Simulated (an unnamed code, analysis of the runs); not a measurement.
# Scatterers in a linear Hf chain, part 6 of 6

Which defect blocks the current most, and in which spin?

unnamed code; DFT PBE, plane waves, PAW; relaxation of a chain's period (the session's first sound run).

So far, conductance of the junction (G₀): step 5 (transmission between the leads, 12 atoms, defect one Hf replaced by Sn) 2.69; step 8 (transmission between the leads, 16 atoms, defect CCCC set into the chain) 0.0839; step 11 (the open system, 12 atoms, defect two Hf replaced by S, 3 periods apart) 0.217.

## 12. Landauer integrals, 12 atoms (run 2)

This step: Landauer integrals over the computed T(E), interpolated linearly between its energies (analysis of the runs above).

This step gave:

| Quantity | Value |
| --- | --- |
| conductance at 300 K, interpolated from T(E) | 0.2173 G₀ |
| thermopower at 300 K | -13.46 μV/K |
| Lorenz number over L0 | 1.085 |
| spin polarisation of the transmission | -2.894 % |

T(E) held rigid; rough near sharp steps of T(E). Table of conductance at 300 K by shift of the leads' level:

| shift of the leads' level (eV) | conductance at 300 K (G₀) |
| --- | --- |
| -1.65 | 0.0588 |
| -1.55 | 0.199 |
| -1.40 | 0.175 |
| -1.30 | 0.285 |
| -1.20 | 0.635 |
| -1.10 | 1.39 |
| -0.95 | 1.54 |
| -0.85 | 1.53 |
| -0.75 | 1.66 |
| -0.65 | 1.37 |
| -0.50 | 0.848 |
| -0.40 | 0.602 |
| -0.30 | 0.404 |
| -0.15 | 0.245 |
| -0.05 | 0.209 |
| 0.05 | 0.249 |
| 0.15 | 0.239 |
| 0.30 | 0.343 |
| 0.40 | 0.283 |
| 0.50 | 0.300 |
| 0.65 | 0.314 |
| 0.75 | 0.349 |
| 0.85 | 0.593 |
| 0.95 | 0.685 |
| 1.10 | 0.351 |
| 1.20 | 0.295 |
| 1.30 | 0.298 |
| 1.40 | 0.297 |
| 1.55 | 0.433 |
| 1.65 | 0.539 |

T(E) held rigid; rough near sharp steps of T(E). Thermopower at 300 K against shift of the leads' level:

shift of the leads' level (eV), thermopower at 300 K (μV/K) and a bar from the least value:
```
     -1.6       -110 
     -1.4         -9 ######################
     -1.2        -59 ###########
     -1.0          8 #########################
     -0.8         -6 #######################
     -0.6         24 #############################
     -0.4         28 ##############################
     -0.2         23 #############################
      0.0        -13 #####################
      0.2        -46 ##############
      0.4          0 ########################
      0.6         -2 ########################
      0.8        -41 ###############
      1.0         28 ##############################
      1.2          4 #########################
      1.4          2 ########################
      1.6        -15 #####################
```

The two levels move by half the bias each and T(E) is held rigid. Current from the zero-bias T(E) against bias:

| bias (V) | current from the zero-bias T(E) (μA) |
| --- | --- |
| 0.000 | 0 |
| 0.100 | 1.72 |
| 0.200 | 3.51 |
| 0.300 | 5.32 |
| 0.400 | 7.40 |
| 0.500 | 10.1 |
| 0.600 | 13.0 |
| 0.700 | 15.9 |
| 0.800 | 19.2 |
| 0.900 | 22.8 |
| 1.000 | 27.0 |
| 1.100 | 31.7 |
| 1.200 | 37.1 |
| 1.300 | 43.2 |
| 1.400 | 50.1 |
| 1.500 | 57.7 |
| 1.600 | 65.6 |
| 1.700 | 73.7 |
| 1.800 | 82.0 |
| 1.900 | 90.6 |
| 2.000 | 99.3 |

The thermopower is -13.5 μV/K. The Lorenz ratio is 1.08, where the Wiedemann-Franz law gives 1. Moving the level by up to 0.1 eV either way gives -13 to 12 μV/K.

## 13. A repeat with changed settings: basis.ecutrho_ratio = 12

This step: DFT PBE, plane waves, PAW; transmission of a junction in a chain; changed: basis.ecutrho_ratio = 12 (unnamed code).

System of this step: linear Hf chain, one Hf replaced by Sn. The cell holds 12 atoms: 11 Hf and 1 Sn. Its edges and angles: a = 7.500 Å, b = 7.500 Å, c = 30.555 Å, α = 90.0°, β = 90.0°, γ = 90.0°. Regions: held atoms, 7 atoms (7 Hf); free atoms, 5 atoms (4 Hf and 1 Sn). Vacuum lies along a and b. The structure's axis is c.

The atoms of the transmission run (one Hf replaced by Sn) are kept and the input is varied, to see whether the result depends on it. The ELF is not written this time.

The input, input.yaml:

```yaml
crystal:
  lattice:
    - [7.5, 0.0, 0.0]
    - [0.0, 7.5, 0.0]
    - [0.0, 0.0, 30.5549102285]
  atoms:
    - { symbol: Hf, position: [0.5, 0.5, 0.0], spin: 0.06 }
    - { symbol: Hf, position: [0.5, 0.5, 0.085100643], spin: 0.06 }
    - { symbol: Hf, position: [0.5, 0.5, 0.170201287], spin: 0.06 }
    - { symbol: Hf, position: [0.5, 0.5, 0.25530193], spin: 0.06 }
    - { symbol: Hf, position: [0.5, 0.5, 0.3368024325], spin: 0.07 }
    - { symbol: Hf, position: [0.5, 0.5, 0.4151513394], spin: 0.07 }
    - { symbol: Sn, position: [0.5, 0.5, 0.5] }
    - { symbol: Hf, position: [0.5, 0.5, 0.5848486606], spin: 0.07 }
    - { symbol: Hf, position: [0.5, 0.5, 0.6631975675], spin: 0.07 }
    - { symbol: Hf, position: [0.5, 0.5, 0.74469807], spin: 0.06 }
    - { symbol: Hf, position: [0.5, 0.5, 0.829798713], spin: 0.06 }
    - { symbol: Hf, position: [0.5, 0.5, 0.914899357], spin: 0.06 }
magnetization:
  spin_polarized: true
kpoints:
  mp_grid: { grid: [1, 1, 4] }
scf:
  occupations: { method: fermi_dirac, width: 0.05 }
hamiltonian:
  xc: pbe
output:
  transmission:
    e_range: [-2, 2]
    de: 0.035
    kmesh: [1, 1]
    reduced_basis: true
    leads: [[11, 0]]
  dos: { projected: true, e_range: [-4, 3] }
  write_potential: true
  write_density: true
  volumetric_format: npy
basis:
  ecutrho_ratio: 12
```

Started as:

```
> dft run input.yaml --threads 4 --pin off --max-ram 8192MiB --backend cpu --events-out ev --progress --plain --runs-dir out
```

Numbers of over 12 decimals in the logs are rounded to 6 here.

Log:

```text
[...]
Crystal: 12 atoms, lattice volume = 1718.714 Å³
Basis set: ecut = 420 eV, 33703 PW (Γ)
Bands: 181, of which v1, the nominal top of the filled ones, is band 150 counted from 1 (149 counted from 0)
Symmetry: 16 space group operations
[...]
k-points: 3 of 4
[...]
Starting moments: Σ|m| = 0.7 μB on 11 of 12 sites
[...]
SCF iter   1: F=—  HF=-178909.729023 eV  |F-HF|=—  |Δ(HF+E_count)|=         —  Δρ=1.51e-2 (↑1.50e-2 ↓1.51e-2)  dr2=3.22e1  dr2_m=3.00e-3  M=0.239 μB ∫|m|=0.241 μB  β_m=0.30  ethr=3.10e-3  ⟨swp⟩=7.0  Hψ=3914  notcnv=0
[...]
SCF iter  22: F=-178911.391252 eV  HF=-178911.391252 eV  |F-HF|=3.78e-10  |Δ(HF+E_count)|=   3.14e-9  Δρ=1.53e-7 (↑1.25e-7 ↓1.53e-7)  dr2=4.54e-10  dr2_m=2.77e-10  M=3.520 μB ∫|m|=3.537 μB  ethr=1.00e-12  ⟨swp⟩=3.7  Hψ=2717  notcnv=0
SCF 1 converged in 22 iterations: F = -178911.391252 eV  dr2 = 4.54e-10
[...]
transmission: 78 of 468 steps passed
transmission: 117 of 468 steps passed
[...]
transmission: 468 of 468 steps passed
[...]
SCF converged after 22 iterations
Magnetization: 3.5196 μB (151.7598 up, 148.2402 down)
Absolute magnetization: 3.5520 μB (∫|ρ↑−ρ↓|, with the PAW one-centre terms)
[...]
Per-site moments (μB) at R_I (Å): [(0.070607, 1.072600), (0.135249, 1.072600), (0.123690, 1.072600), (0.125489, 1.027224), (0.083310, 0.987502), (0.087020, 0.987502), (0.022990, 1.069424), (0.087020, 0.987502), (0.083310, 0.987502), (0.125489, 1.027224), (0.123690, 1.072600), (0.135249, 1.072600)]
Free energy (F): -178911.391252 eV
[...]
Internal energy: -178911.162768 eV  (E = F + TS)
E sigma→0 (E₀):  -178911.277010 eV
Entropy (-TS):   -0.228485 eV (-19.040 meV/atom)
Fermi energy:    0.213834 eV
[...]
--- Band table (eV; the first three rows and the last of 6) ---
  k-point 0 ↑: bands = [... 146 lower, -0.0707, -0.0707, -0.0538, -0.0538, 0.1063, 0.1305, 0.1881, 0.3174, ... 27 higher]
  k-point 1 ↑: bands = [... 146 lower, -0.2538, 0.0374, 0.1084, 0.1313, 0.1366, 0.1366, 0.1861, 0.3202, ... 27 higher]
  k-point 2 ↑: bands = [... 146 lower, -0.3811, 0.0818, 0.1321, 0.1841, 0.2751, 0.2887, 0.2887, 0.3231, ... 27 higher]
  k-point 2 ↓: bands = [... 146 lower, -0.2532, 0.3480, 0.4232, 0.4271, 0.4271, 0.4637, 0.4775, 0.4818, ... 27 higher]
--- Transmission ---
  basis      : 497 plane waves across, 39 finite elements along
  points     : 1, standing for a mesh of 1 x 1
[...]
filled         : 24.5 meV under the level at which it is neutral
    channels       : 5.000000e0 up, 4.000000e0 down
[...]
junction   : crystal 0 to crystal 0, 0.60 to 28.56 Å
    transmission   : 2.654088e0 up, 2.744666e0 down
[...]
conductance    : 3.7057e14 S/m² at 300 K (3.6990e14 on every other energy)
[...]
resistance     : 9.9914e-4 Ω µm² beyond half of each lead's own
```

It took 3.6 min on 4 threads of Arm Neoverse V2, shared host; peak memory 7.1 GiB; 13 min of CPU time.

This step gave:

| Quantity | Value |
| --- | --- |
| energy at zero smearing | -178911.2770 eV |
| total moment | 3.520 μB |
| absolute moment | 3.552 μB |
| transmission at the energy nearest the Fermi level, spin up | 2.654 |
| transmission at the energy nearest the Fermi level, spin down | 2.745 |
| step of the lead's Hamiltonian | 78 meV |
| conductance of the junction | 2.690 G₀ |

Table of transmission by energy, zero at the Fermi level:

| energy (eV) | spin up | spin down |
| --- | --- | --- |
| -2.00 | 0.999 | 0.996 |
| -1.90 | 0.998 | 0.994 |
| -1.79 | 0.997 | 0.993 |
| -1.69 | 0.998 | 0.994 |
| -1.58 | 0.999 | 0.998 |
| -1.48 | 0.998 | 1.000 |
| -1.37 | 1.29 | 0.991 |
| -1.33 | 1.31 | 0.982 |
| -1.23 | 1.13 | 1.36 |
| -1.12 | 0.567 | 1.22 |
| -1.02 | 1.49 | 0.913 |
| -0.92 | 1.58 | 0.776 |
| -0.81 | 1.82 | 1.20 |
| -0.70 | 2.10 | 1.59 |
| -0.60 | 2.40 | 1.92 |
| -0.49 | 2.64 | 2.26 |
| -0.39 | 2.79 | 2.57 |
| -0.28 | 2.85 | 2.78 |
| -0.25 | 2.85 | 2.81 |
| -0.18 | 2.83 | 2.83 |
| -0.07 | 2.75 | 2.79 |
| -0.01 | 2.65 | 2.74 |
| 0.07 | 2.54 | 2.69 |
| 0.17 | 2.32 | 2.60 |
| 0.28 | 2.11 | 2.52 |
| 0.38 | 1.93 | 2.35 |
| 0.48 | 1.77 | 2.13 |
| 0.59 | 1.63 | 1.85 |
| 0.69 | 1.44 | 1.55 |
| 0.80 | 1.16 | 1.28 |
| 0.91 | 0.849 | 1.08 |
| 1.01 | 0.669 | 0.949 |
| 1.11 | 0.535 | 0.824 |
| 1.22 | 0.499 | 0.604 |
| 1.36 | 0.488 | 0.557 |
| 1.47 | 0.517 | 0.513 |
| 1.57 | 0.669 | 0.423 |
| 1.68 | 0.931 | 0.171 |
| 1.78 | 0.928 | 0.989 |
| 1.89 | 0.921 | 0.973 |
| 1.99 | 0.915 | 0.945 |

Table of open channels of the lead by energy, zero at the Fermi level:

| energy (eV) | spin up | spin down |
| --- | --- | --- |
| -2.000 | 1 | 1 |
| -1.790 | 1 | 1 |
| -1.615 | 1 | 1 |
| -1.405 | 3 | 1 |
| -1.195 | 3 | 3 |
| -0.985 | 4 | 3 |
| -0.810 | 4 | 4 |
| -0.600 | 4 | 4 |
| -0.390 | 4 | 4 |
| -0.215 | 4 | 4 |
| -0.005 | 5 | 4 |
| 0.205 | 6 | 6 |
| 0.415 | 6 | 6 |
| 0.590 | 6 | 6 |
| 0.800 | 6 | 6 |
| 1.010 | 6 | 6 |
| 1.185 | 4 | 6 |
| 1.395 | 4 | 4 |
| 1.605 | 3 | 4 |
| 1.815 | 3 | 3 |

It took 3.6 min against 3.3 min for the run it varies, and the conductance is 2.69 G₀ against 2.69 G₀.

The total moment, absolute moment, transmission at the energy nearest the Fermi level, spin up and transmission at the energy nearest the Fermi level, spin down stay within 0.2 % plus 0.001 of the run it varies.

## 14. Results

```json
{
 "conductance of the perfect wire": "4.49 G₀",
 "conductance, one Hf replaced by Sn": "2.69 G₀",
 "thermopower, one Hf replaced by Sn": "3.10 μV/K",
 "conductance, CCCC set into the chain": "0.0839 G₀ (one error term of 88 %, so a rough value at best)",
 "thermopower, CCCC set into the chain": "-12.7 μV/K (rough, as the conductance is)",
 "spin polarisation of T at the Fermi level, CCCC set into the chain": "-44.2 %",
 "conductance, two Hf replaced by S, 3 periods apart": "0.217 G₀ (one error term of 210 %, so a rough value at best)",
 "thermopower, two Hf replaced by S, 3 periods apart": "-13.5 μV/K (rough, as the conductance is)"
}
```

In words: The lowest conductance comes with CCCC set into the chain (0.0839 G₀) and the highest with one Hf replaced by Sn (2.69 G₀). With one Hf replaced by Sn, 61 % of the conductance of that run's own lead (4.40 G₀) is left. With CCCC set into the chain, 2 % of the conductance of that run's own lead (4.55 G₀) is left, so it blocks most of the current. With two Hf replaced by S, 3 periods apart, 5 % of the conductance of that run's own lead (4.62 G₀) is left, so it blocks most of the current. Transport is coherent and elastic here: the atoms are frozen, so scattering by vibrations plays no part. The free region is short: held atoms still bear up to 10.6 eV/Å after a relaxation, and in that cell it isn't centred on the defect. Spin-orbit coupling is left out, which matters for the bands of heavy atoms. No search over magnetic orders was made; another may lie lower. In 4 runs the program finds the step of the lead's Hamiltonian too large, so longer leads may change the transmission. One term of the program's error estimate for a conductance, of a junction or of the perfect wire, reaches 210 % in this session. For the perfect chain only parallel moments were started; its antiparallel and spiral orders were not tested. The lead's cell of one atom keeps the chain straight and evenly spaced; a zigzag or dimerised form may lie lower.

[Logs are printed without paths, hosts, clocks, repeated set-up lines and the standing remarks that a program may print on its own settings, such as how far it seeks lower states.]

[Hosts, paths, dates, database ids (printed as entryN), source tags and the programs' standing remarks are cut or masked in the printed files.]
